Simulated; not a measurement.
```
! title: I(V) of Ru(0001) / 4.0 Å vacuum / Tc(0001)
! method: plane-wave DFT, PBEsol, PAW files; density and current solved under bias between two reservoirs (Landauer), atoms on ideal sites; PAW set dft+soft_1 (and 1 further level or step)
! program: unnamed code
! settings of one run: cutoff 500 eV, 8×8×1 k-mesh, Fermi-Dirac occupations, smearing width 0.1 eV, left face Ru(0001), right face Tc(0001), gap 4 A, plane to plane, PAW set dft+soft 1
! cost: 2 runs, 25 min in all on 4 threads of Arm Neoverse V1, shared host (the runs of this entry)
! notes: The program’s warnings: xc potential rough in thin density.
! conductance at 0 V: 3.1e14 S/m²
! current density at -1 V: -2.13e14 A/m²
! current density at -0.5 V: -1.17e14 A/m²
! current density at 0.5 V: 1.31e14 A/m²
! current density at 1 V: 2.99e14 A/m²
! voltage drop at 1 V: 0.722 V
CELL_PARAMETERS angstrom
2.70580 0.00000 0.00000
-1.35290 2.34329 0.00000
0.00000 0.00000 64.09985
ATOMIC_POSITIONS crystal
Ru 0.33333 0.66667 0.10920
Ru 0.66667 0.33333 0.14260
Ru 0.33333 0.66667 0.17601
Ru 0.66667 0.33333 0.20941
Ru 0.33333 0.66667 0.24281
Ru 0.66667 0.33333 0.27621
Ru 0.33333 0.66667 0.30961
Ru 0.66667 0.33333 0.34301
Ru 0.33333 0.66667 0.37641
Ru 0.66667 0.33333 0.40981
Ru 0.33333 0.66667 0.44321
Ru 0.66667 0.33333 0.47661
Tc 0.66667 0.33333 0.53901
Tc 0.33333 0.66667 0.57419
Tc 0.66667 0.33333 0.60937
Tc 0.33333 0.66667 0.64455
Tc 0.66667 0.33333 0.67972
Tc 0.33333 0.66667 0.71490
Tc 0.66667 0.33333 0.75008
Tc 0.33333 0.66667 0.78526
Tc 0.66667 0.33333 0.82044
Tc 0.33333 0.66667 0.85562
Tc 0.66667 0.33333 0.89080
```

[Logs are printed without paths, hosts, clocks, repeated set-up lines and the standing remarks that a program may print on its own settings, such as how far it seeks lower states.]

[Hosts, paths, dates, database ids (printed as entryN), source tags and the programs' standing remarks are cut or masked in the printed files.]
